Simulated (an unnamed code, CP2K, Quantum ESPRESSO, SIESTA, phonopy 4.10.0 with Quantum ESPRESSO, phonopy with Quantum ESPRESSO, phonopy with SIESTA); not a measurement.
# Ba3Al (Fm-3m): frozen phonons in the unit cell

Aim: the zone-centre modes of Ba3Al (Fm-3m) from the forces on displaced atoms, in more than one program.

Main program and level: Quantum ESPRESSO 7.5; DFT PBEsol, plane waves, GBRV ultrasoft pseudopotentials (first level).

The structure was built from a prototype and need not be the compound's stable phase.

## Step 1: Starting point

The structure is cubic, space group Fm-3m (No. 225). The conventional cell has a = 9.241 Å, b = 9.241 Å, c = 9.241 Å, α = 90.00°, β = 90.00°, γ = 90.00°. Al has 8 Ba at 4.00 Å nearest. Ba has 8 Ba at 4.00 Å nearest. Ba has 4 Al at 4.00 Å and 4 Ba at 4.00 Å nearest. Farther neighbours are not listed.

Coordinates:

```cif
data_structure
_symmetry_space_group_name_H-M 'Fm-3m'
_symmetry_Int_Tables_number 225
_cell_length_a 9.2409
_cell_length_b 9.2409
_cell_length_c 9.2409
_cell_angle_alpha 90.000
_cell_angle_beta 90.000
_cell_angle_gamma 90.000
_cell_volume 789.12
loop_
_atom_site_label
_atom_site_type_symbol
_atom_site_symmetry_multiplicity
_atom_site_Wyckoff_symbol
_atom_site_fract_x
_atom_site_fract_y
_atom_site_fract_z
_atom_site_occupancy
Al1 Al 4 a 0.00000 0.00000 0.00000 1
Ba1 Ba 4 b 0.00000 0.50000 0.00000 1
Ba2 Ba 8 c 0.75000 0.25000 0.75000 1
```

## Step 2: A first look

A cheap run with smearing and empty bands tells whether the crystal has a gap, which sets the smearing width and the k meshes later on.

This step: DFT PBEsol, scalar-relativistic, plane waves, PAW; PAW set soft_1 (unnamed code).

Contents of input.yaml:

```yaml
crystal:
  lattice:
    - [-4.62045085, 0.0, 4.62045085]
    - [0.0, 4.62045085, 4.62045085]
    - [-4.62045085, 4.62045085, 0.0]
  atoms:
    - { symbol: Al, position: [0.0, 0.0, 0.0] }
    - { symbol: Ba, position: [0.5, 0.5, 0.5] }
    - { symbol: Ba, position: [0.75, 0.75, 0.75] }
    - { symbol: Ba, position: [0.25, 0.25, 0.25] }
kpoints:
  mp_grid: { grid: [4, 4, 4] }
hamiltonian:
  xc: pbesol
  pseudopotentials: { kind: paw, paw: { folder: soft_1 }, xc_functional: pbe }
scf:
  occupations: { method: gaussian, width: 0.1 }
output:
  forces: true
  stress: true
  eigenvalues: true
```

Started as:

```bash
dft run input.yaml --threads 4 --pin off --max-ram 9216MiB --backend cpu --events-out ev --progress --plain --runs-dir out
```

Numbers of over 12 decimals in the logs are rounded to 6 here.

The log of the run:

```text
Engine: dft, aarch64-unknown-linux-gnu
Pseudopotentials: kind: paw
Pseudopotential: Al, paw, valence charge 3, recommended cutoff 420 eV (normal), soft_1/Al.paw
Pseudopotential: Ba, paw, valence charge 10, recommended cutoff 420 eV (normal), soft_1/Ba.paw
Functional definition: PBEsol
  exchange = pbesol_x
  correlation = pbesol_c
Crystal: 4 atoms, lattice volume = 197.280 Å³
Basis set: ecut = 420 eV, 3839 PW (Γ), exchange–correlation on 90×90×90 points (8 copies of the dense FFT grid, shifted against one another)
Bands: 21, of which v1, the nominal top of the filled ones, is band 17 counted from 1 (16 counted from 0)
Symmetry: 48 space group operations
Space group: Fm-3m (ITA 225), of the structure as read, at distance tolerance 5.8e-5 Å
k-points: 8 of 64
Non-local potential: Al, projectors of the file, l = 0: 2, l = 1: 2, l = 2: 1
Non-local potential: Ba, projectors of the file, l = 0: 3, l = 1: 2, l = 2: 2, l = 3: 2
[...]
E_smearing   = -0.037397  (= −TS)
  E_closure    = -0.000000  (closes the sum)
  Σ components = -18112.231900   (vs F -18112.231900, Δ=0.00e0)
--- Forces (eV/Å), atoms counted from 1 ---
  atom   1  Al     0.00000000     0.00000000    -0.00000000
  atom   2  Ba    -0.00000000    -0.00000000     0.00000000
  atom   3  Ba     0.00000000     0.00000000     0.00000000
  atom   4  Ba     0.00000000     0.00000000    -0.00000000
  max |Σ_I F_I| component: 5.09e-17 eV/Å
--- Stress (GPa, compression-positive) ---
       -2.447875       0.000000       0.000000
        0.000000      -2.447875      -0.000000
        0.000000      -0.000000      -2.447875
  P = ⅓ Tr σ = -2.4479 GPa (-24.479 kbar)
--- Band table (eV; the first three rows and the last of 8) ---
  k-point 0: bands = [... 13 lower, 5.6128, 5.6128, 5.6128, 5.7089, 5.7089, 6.0261, 7.1717, 7.1717]
  k-point 1: bands = [... 13 lower, 4.7529, 5.3991, 5.3991, 6.3959, 6.3959, 6.6364, 7.0609, 7.0609]
  k-point 2: bands = [... 13 lower, 4.4301, 5.4305, 5.4305, 6.5155, 6.7685, 6.7685, 7.1694, 7.2457]
  k-point 7: bands = [... 13 lower, 4.9822, 4.9822, 5.6832, 5.8846, 6.7557, 6.7557, 7.0176, 7.4641]
[key lines of the parts left out:]
SCF converged after 7 iterations
Free energy (F): -18112.231900 eV
Fermi energy:    6.098105 eV
```

Elapsed: 0.81 s, on 4 threads of Arm Neoverse V1, shared host; peak memory 0.47 GiB.

Numbers from this step:

| Quantity | Value |
| --- | --- |
| pressure | -2.448 GPa |
| volume per atom | 49.32 Å³ |
| gap on the k-mesh | 0 eV |

No gap opens on this mesh, so smearing is kept; the start stands at -2.4 GPa.

## Step 3: The level's own cell, Quantum ESPRESSO PBEsol

A level has its own equilibrium cell, which is sought here; levels that aren't relaxed below take the first one's cell. Plane waves with GBRV ultrasoft potentials: the basis doesn't move with the atoms and converges with the cutoff.

This step: DFT PBEsol, plane waves, GBRV ultrasoft pseudopotentials (Quantum ESPRESSO 7.5).

Contents of relax.py:

```python
import os
import numpy as np
from ase.io import read, write
from ase.calculators.espresso import Espresso, EspressoProfile
from ase.constraints import FixSymmetry
from ase.optimize import BFGS
from ase.filters import FrechetCellFilter

def calculator(label):
    return Espresso(profile=EspressoProfile(command='mpirun -n 4 pw.x -nk 4', pseudo_dir=os.path.abspath('pseudo')), directory=label,
                    pseudopotentials={'Al': 'Al.upf', 'Ba': 'Ba.upf'}, kpts=(8, 8, 8),
                    input_data=dict(ecutwfc=54.0, ecutrho=324.0, occupations='smearing', smearing='fd', degauss=0.00735, conv_thr=1e-10,
                                    mixing_beta=0.7, electron_maxstep=200, tprnfor=True, tstress=True, disk_io='none'))

atoms = read('POSCAR')
atoms.set_constraint(FixSymmetry(atoms, symprec=1e-3))
atoms.calc = calculator('relax')
opt = BFGS(FrechetCellFilter(atoms), trajectory='relax.traj')
if not opt.run(fmax=0.002, steps=80):
    raise RuntimeError('relaxation not converged')
print('cell', atoms.cell.cellpar().round(4), 'volume per atom', round(atoms.get_volume() / len(atoms), 4))
```

Contents of POSCAR:

```
Al Ba
 1.0000000000000000
    -4.6204508500000001    0.0000000000000000    4.6204508500000001
     0.0000000000000000    4.6204508500000001    4.6204508500000001
    -4.6204508500000001    4.6204508500000001    0.0000000000000000
 Al  Ba 
   1   3
Direct
 -0.0000000000000000  0.0000000000000000 -0.0000000000000000
  0.5000000000000000  0.5000000000000000  0.5000000000000000
  0.7500000000000000  0.7500000000000000  0.7500000000000000
  0.2500000000000000  0.2500000000000000  0.2500000000000000
```

Started as:

```bash
python relax.py
```

The log of the run:

```text
[clock times left out]
Step          Energy          fmax
BFGS:    0    -2954.395285        0.735133
BFGS:    1    -2954.418019        0.715528
BFGS:    2    -2954.723257        0.297102
BFGS:    3    -2954.779147        0.030383
BFGS:    4    -2954.779869        0.001334
cell [ 6.0028  6.0028  6.0028 60.     60.     60.    ] volume per atom 38.2379
```

Hardware: 4 MPI ranks.

The steps of the relaxation:

| step | energy less that of the first step (eV) | volume (Å³) |
| --- | --- | --- |
| 1 | 0.0000 | 197.28 |
| 2 | -0.0227 | 195.73 |
| 3 | -0.3280 | 168.47 |
| 4 | -0.3839 | 151.45 |
| 5 | -0.3846 | 152.95 |

| conventional cell, symmetrised | before | after | change |
| --- | --- | --- | --- |
| a (Å) | 9.241 | 8.489 | -8.1 % |
| b (Å) | 9.241 | 8.489 | -8.1 % |
| c (Å) | 9.241 | 8.489 | -8.1 % |
| volume (Å³/atom) | 49.32 | 38.24 | -22.5 % |

The relaxed structure:

```cif
data_structure
_symmetry_space_group_name_H-M 'P 1'
_symmetry_Int_Tables_number 1
_cell_length_a 6.0028
_cell_length_b 6.0028
_cell_length_c 6.0028
_cell_angle_alpha 60.000
_cell_angle_beta 60.000
_cell_angle_gamma 60.000
_cell_volume 152.95
loop_
_atom_site_label
_atom_site_type_symbol
_atom_site_fract_x
_atom_site_fract_y
_atom_site_fract_z
_atom_site_occupancy
Al1 Al 0.00000 0.00000 0.00000 1
Ba2 Ba 0.50000 0.50000 0.50000 1
Ba3 Ba 0.75000 0.75000 0.75000 1
Ba4 Ba 0.25000 0.25000 0.25000 1
```

Numbers from this step:

```yaml
volume_per_atom: 38.24 Å³
```

The cutoff is raised for this step, since the stress converges more slowly than the forces and a low one would shrink the cell.

## Step 4: Forces on displaced atoms, Quantum ESPRESSO PBEsol (own cell)

At the zone centre all cells move alike, so single atoms of the unit cell are moved, by 0.02 Å along the few directions that symmetry leaves unlike.

Contents of forces.py:

```python
import os
import numpy as np
from ase.io import read, write
from ase.calculators.espresso import Espresso, EspressoProfile
from glob import glob

def calculator(label):
    return Espresso(profile=EspressoProfile(command='mpirun -n 4 pw.x -nk 4', pseudo_dir=os.path.abspath('pseudo')), directory=label,
                    pseudopotentials={'Al': 'Al.upf', 'Ba': 'Ba.upf'}, kpts=(8, 8, 8),
                    input_data=dict(ecutwfc=40.0, ecutrho=240.0, occupations='smearing', smearing='fd', degauss=0.00735, conv_thr=1e-10,
                                    mixing_beta=0.7, electron_maxstep=200, tprnfor=True, tstress=False, disk_io='none'))

forces = []
for name in sorted(glob('POSCAR-*')):
    atoms = read(name, format='vasp')
    atoms.calc = calculator(name.replace('POSCAR', 'disp'))
    forces.append(atoms.get_forces())
    print(name, 'energy', round(atoms.get_potential_energy(), 6), 'eV  largest force', round(float(abs(forces[-1]).max()), 5), 'eV/A', flush=True)
np.save('forces.npy', np.array(forces))
```

Contents of POSCAR:

```
Al Ba
 1.0000000000000000
    -4.2446447999999970    0.0000000000000000    4.2446447999999961
     0.0000000000000000    4.2446447999999952    4.2446447999999961
    -4.2446447999999970    4.2446447999999943    0.0000000000000000
 Al  Ba 
   1   3
Direct
 -0.0000000000000000  0.0000000000000000  0.0000000000000000
  0.5000000000000000  0.4999999999999999  0.5000000000000000
  0.7500000000000000  0.7500000000000000  0.7500000000000001
  0.2500000000000000  0.2500000000000000  0.2500000000000000
```

Contents of displace.py:

```python
import phonopy
from phonopy.interface.calculator import read_crystal_structure, write_supercells_with_displacements

cell, info = read_crystal_structure('POSCAR', interface_mode='vasp')
ph = phonopy.Phonopy(cell, supercell_matrix=[1, 1, 1], primitive_matrix='P')
ph.generate_displacements(distance=0.02)
write_supercells_with_displacements('vasp', ph.supercell, ph.supercells_with_displacements)
ph.save('phonopy_disp.yaml')
print(len(ph.supercells_with_displacements), 'displaced supercells of', len(ph.supercell), 'atoms')
```

Started as:

```bash
python displace.py
python forces.py
```

The log of the run:

```text
POSCAR-001 energy -2954.769195 eV  largest force 0.0184 eV/A
POSCAR-002 energy -2954.769259 eV  largest force 0.0139 eV/A
POSCAR-003 energy -2954.769008 eV  largest force 0.0316 eV/A
```

The largest force components lie between 0.014 and 0.032 eV/Å. The forces are taken at 40 Ry, well under the cutoff of the relaxation, so they carry a larger basis error.

## Step 5: From forces to phonons, Quantum ESPRESSO PBEsol (own cell)

Forces over shifts give the constants, symmetry fills in the rest, and the drift of the forces is removed so that the acoustic modes vanish at Γ.

Contents of phonons.py:

```python
import numpy as np
import phonopy

ph = phonopy.load('phonopy_disp.yaml', produce_fc=False, is_nac=False)
f = np.load('forces.npy')
ph.forces = f - f.mean(axis=1, keepdims=True)
ph.produce_force_constants()
ph.symmetrize_force_constants()
ph.run_qpoints([[0, 0, 0]])
print('THz', np.round(ph.qpoints.frequencies[0], 3))
ph.set_irreps([0, 0, 0], degeneracy_tolerance=0.05)
ph.show_irreps()
```

Started as:

```bash
python phonons.py
```

The log of the run:

```text
THz [-0.    -0.    -0.     1.425  1.425  1.425  2.285  2.285  2.285  3.773
  3.773  3.773]

-------------------------------
  Irreducible representations
-------------------------------
q-point: [0. 0. 0.]
Point group: m-3m
Point group at q-point: m-3m

Original rotation matrices:

     1         2         3         4         5         6
 --------  --------  --------  --------  --------  --------
  1  0  0  -1  0  0   1  1  1  -1 -1 -1   0  1  0   0 -1  0
  0  1  0   0 -1  0   0  0 -1   0  0  1   1  0  0  -1  0  0
  0  0  1   0  0 -1  -1  0  0   1  0  0  -1 -1 -1   1  1  1

     7         8         9        10        11        12
 --------  --------  --------  --------  --------  --------
  0  0 -1   0  0  1   0  0  1   0  0 -1  -1  0  0   1  0  0
  1  1  1  -1 -1 -1  -1 -1 -1   1  1  1   0 -1  0   0  1  0
  0 -1  0   0  1  0   1  0  0  -1  0  0   1  1  1  -1 -1 -1

    13        14        15        16        17        18
 --------  --------  --------  --------  --------  --------
 -1 -1 -1   1  1  1   0 -1  0   0  1  0   0  0  1   0  0 -1
  0  0  1   0  0 -1  -1  0  0   1  0  0   0  1  0   0 -1  0
  0  1  0   0 -1  0   0  0 -1   0  0  1  -1 -1 -1   1  1  1

    19        20        21        22        23        24
 --------  --------  --------  --------  --------  --------
 -1  0  0   1  0  0  -1 -1 -1   1  1  1   0 -1  0   0  1  0
  0  0 -1   0  0  1   1  0  0  -1  0  0   1  1  1  -1 -1 -1
  0 -1  0   0  1  0   0  0  1   0  0 -1  -1  0  0   1  0  0

    25        26        27        28        29        30
 --------  --------  --------  --------  --------  --------
  1  0  0  -1  0  0   1  1  1  -1 -1 -1   0  1  0   0 -1  0
 -1 -1 -1   1  1  1   0 -1  0   0  1  0   0  0  1   0  0 -1
  0  1  0   0 -1  0   0  0 -1   0  0  1   1  0  0  -1  0  0

    31        32        33        34        35        36
 --------  --------  --------  --------  --------  --------
  0  0 -1   0  0  1  -1 -1 -1   1  1  1   0 -1  0   0  1  0
[...]
37        38        39        40        41        42
 --------  --------  --------  --------  --------  --------
[...]
43        44        45        46        47        48
 --------  --------  --------  --------  --------  --------
[...]
Transformation matrix:

-0.500  0.000 -0.500
 0.000  0.500  0.500
 0.500  0.500  0.000

Rotation matrices after transformation matrix:

     E         i        C4        S4       C4^2       sgh
 --------  --------  --------  --------  --------  --------
[...]
C4        S4       C4^2       sgh       C2        sgd
 --------  --------  --------  --------  --------  --------
[...]
C4^2       sgh       C2        sgd       C3        S6
 --------  --------  --------  --------  --------  --------
[...]
C2        sgd       C3        S6        C4        S4
 --------  --------  --------  --------  --------  --------
[...]
C3        S6        C2        sgd       C3        S6
 --------  --------  --------  --------  --------  --------
[...]
C4        S4        C3        S6        C4        S4
 --------  --------  --------  --------  --------  --------
[...]
0  1  0   0 -1  0   0  0  1   0  0 -1   0  0  1   0  0 -1
  1  0  0  -1  0  0   1  0  0  -1  0  0   0 -1  0   0  1  0

    C3        S6        C2        sgd       C3        S6
 --------  --------  --------  --------  --------  --------
  0 -1  0   0  1  0  -1  0  0   1  0  0   0 -1  0   0  1  0
  0  0  1   0  0 -1   0  0  1   0  0 -1   0  0 -1   0  0  1
 -1  0  0   1  0  0   0  1  0   0 -1  0   1  0  0  -1  0  0

    C2        sgd       C3        S6        C4        S4
 --------  --------  --------  --------  --------  --------
 -1  0  0   1  0  0   0  1  0   0 -1  0   1  0  0  -1  0  0
  0  0 -1   0  0  1   0  0 -1   0  0  1   0  0 -1   0  0  1
  0 -1  0   0  1  0  -1  0  0   1  0  0   0  1  0   0 -1  0

Character table:

  1 (  -0.000): T1u
    ( 3,   0.0) ( 3, 180.0) ( 1,   0.0) ( 1, 180.0) ( 1, 180.0) ( 1,   0.0)
    ( 1,   0.0) ( 1, 180.0) ( 1, 180.0) ( 1,   0.0) ( 1, 180.0) ( 1,   0.0)
    ( 1, 180.0) ( 1,   0.0) ( 1, 180.0) ( 1,   0.0) ( 0,   0.0) ( 0,   0.0)
    ( 1, 180.0) ( 1,   0.0) ( 0,   0.0) ( 0,   0.0) ( 1,   0.0) ( 1, 180.0)
    ( 0,   0.0) ( 0,   0.0) ( 1, 180.0) ( 1,   0.0) ( 0,   0.0) ( 0,   0.0)
    ( 1,   0.0) ( 1, 180.0) ( 0,   0.0) ( 0,   0.0) ( 1,   0.0) ( 1, 180.0)
    ( 0,   0.0) ( 0,   0.0) ( 1, 180.0) ( 1,   0.0) ( 0,   0.0) ( 0,   0.0)
    ( 1, 180.0) ( 1,   0.0) ( 0,   0.0) ( 0,   0.0) ( 1,   0.0) ( 1, 180.0)

  4 (   1.425): T1u
    ( 3,   0.0) ( 3, 180.0) ( 1,   0.0) ( 1, 180.0) ( 1, 180.0) ( 1,   0.0)
    ( 1,   0.0) ( 1, 180.0) ( 1, 180.0) ( 1,   0.0) ( 1, 180.0) ( 1,   0.0)
    ( 1, 180.0) ( 1,   0.0) ( 1, 180.0) ( 1,   0.0) ( 0,   0.0) ( 0,   0.0)
    ( 1, 180.0) ( 1,   0.0) ( 0,   0.0) ( 0,   0.0) ( 1,   0.0) ( 1, 180.0)
    ( 0,   0.0) ( 0,   0.0) ( 1, 180.0) ( 1,   0.0) ( 0,   0.0) ( 0,   0.0)
    ( 1,   0.0) ( 1, 180.0) ( 0,   0.0) ( 0,   0.0) ( 1,   0.0) ( 1, 180.0)
    ( 0,   0.0) ( 0,   0.0) ( 1, 180.0) ( 1,   0.0) ( 0,   0.0) ( 0,   0.0)
    ( 1, 180.0) ( 1,   0.0) ( 0,   0.0) ( 0,   0.0) ( 1,   0.0) ( 1, 180.0)

  7 (   2.285): T2g
[...]
10 (   3.773): T1u
    ( 3,   0.0) ( 3, 180.0) ( 1,   0.0) ( 1, 180.0) ( 1, 180.0) ( 1,   0.0)
    ( 1,   0.0) ( 1, 180.0) ( 1, 180.0) ( 1,   0.0) ( 1, 180.0) ( 1,   0.0)
    ( 1, 180.0) ( 1,   0.0) ( 1, 180.0) ( 1,   0.0) ( 0,   0.0) ( 0,   0.0)
    ( 1, 180.0) ( 1,   0.0) ( 0,   0.0) ( 0,   0.0) ( 1,   0.0) ( 1, 180.0)
    ( 0,   0.0) ( 0,   0.0) ( 1, 180.0) ( 1,   0.0) ( 0,   0.0) ( 0,   0.0)
    ( 1,   0.0) ( 1, 180.0) ( 0,   0.0) ( 0,   0.0) ( 1,   0.0) ( 1, 180.0)
    ( 0,   0.0) ( 0,   0.0) ( 1, 180.0) ( 1,   0.0) ( 0,   0.0) ( 0,   0.0)
    ( 1, 180.0) ( 1,   0.0) ( 0,   0.0) ( 0,   0.0) ( 1,   0.0) ( 1, 180.0)
```

Numbers from this step:

| Property | Result |
| --- | --- |
| highest optical zone-centre mode (no LO-TO term) | 125.9 cm⁻¹ |
| lowest optical zone-centre mode | 47.54 cm⁻¹ |

No LO-TO term; unit eigenvectors of the mass-weighted matrix. Modes at Γ, with each element's share of the kinetic energy:

| mode | frequency (cm⁻¹) | symmetry | Al % | Ba % |
| --- | --- | --- | --- | --- |
| 1 | 0.0 | T1u | 6 | 94 |
| 2 | 0.0 | T1u | 6 | 94 |
| 3 | 0.0 | T1u | 6 | 94 |
| 4 | 47.5 | T1u | 13 | 87 |
| 5 | 47.5 | T1u | 13 | 87 |
| 6 | 47.5 | T1u | 13 | 87 |
| 7 | 76.2 | T2g | 0 | 100 |
| 8 | 76.2 | T2g | 0 | 100 |
| 9 | 76.2 | T2g | 0 | 100 |
| 10 | 125.9 | T1u | 81 | 19 |
| 11 | 125.9 | T1u | 81 | 19 |
| 12 | 125.9 | T1u | 81 | 19 |

Displacements in mode 6 (47.5 cm⁻¹), the largest set to 1:
```
Al1  0.00 -0.57 -1.00
Ba2  0.00  0.57  1.00
Ba3  0.00 -0.23 -0.40
Ba4  0.00 -0.23 -0.40
```

Displacements in mode 12 (125.9 cm⁻¹), the largest set to 1:
```
Al1  0.00  0.25  1.00
Ba2  0.00  0.02  0.08
Ba3  0.00 -0.04 -0.14
Ba4  0.00 -0.04 -0.14
```

The lowest optical mode at Γ lies at 48 cm⁻¹.

(Continued in part 2 of 2.)

[Host names and launcher messages were left out of these logs when they were recorded.]

[Logs are printed without paths, hosts, clocks, repeated set-up lines and the standing remarks that a program may print on its own settings, such as how far it seeks lower states.]

[Hosts, paths, dates, database ids (printed as entryN), source tags and the programs' standing remarks are cut or masked in the printed files.]
